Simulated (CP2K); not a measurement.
The F K edge of trifluoroethylene was computed by TDDFT (CP2K XAS_TDP, aug-cc-pVDZ, TDA) at these levels: PBE0, PBEh(45%) and PBEh(45%) + GW2X. The first three lines of F1 (bonded to C) with a strength over 0.0015, energy in eV and strength:

| run | first | second | third |
| --- | --- | --- | --- |
| 1 | 689.29 (0.032) | 690.49 (0.008) | 691.57 (0.004) |
| 2 | 673.68 (0.017) | 673.77 (0.006) | 674.65 (0.005) |
| 3 | 682.83 (0.032) | 684.03 (0.008) | 685.11 (0.004) |

Q: Which run is which?

Run 1: PBEh(45%) + GW2X (45 % exact exchange). Run 2: PBE0 (25 % exact exchange). Run 3: PBEh(45%) (45 % exact exchange). Self-interaction lifts the core level, so the uncorrected lines rise with the share of exact exchange. The GW2X run keeps the spacings of its parent: 1.20 eV between the first two lines in run 1, 1.20 eV in run 3. Its shift is +6.46 eV, since the Kohn–Sham level at this share of exchange lies that far above the quasiparticle level.

What the underlying runs cost (CP2K, core-level spectrum, C2HF3, 6 atoms, basis aug-cc-pVDZ), all on 2 threads of Arm Neoverse V2, shared host:

| level | runs | wall time |
| --- | --- | --- |
| PBEh(45%), all-electron | 2 | 13 to 14 s each |
| PBE0, all-electron | 1 | 28 s |

[Hosts, paths, dates, database ids (printed as entryN), source tags and the programs' standing remarks are cut or masked in the printed files.]
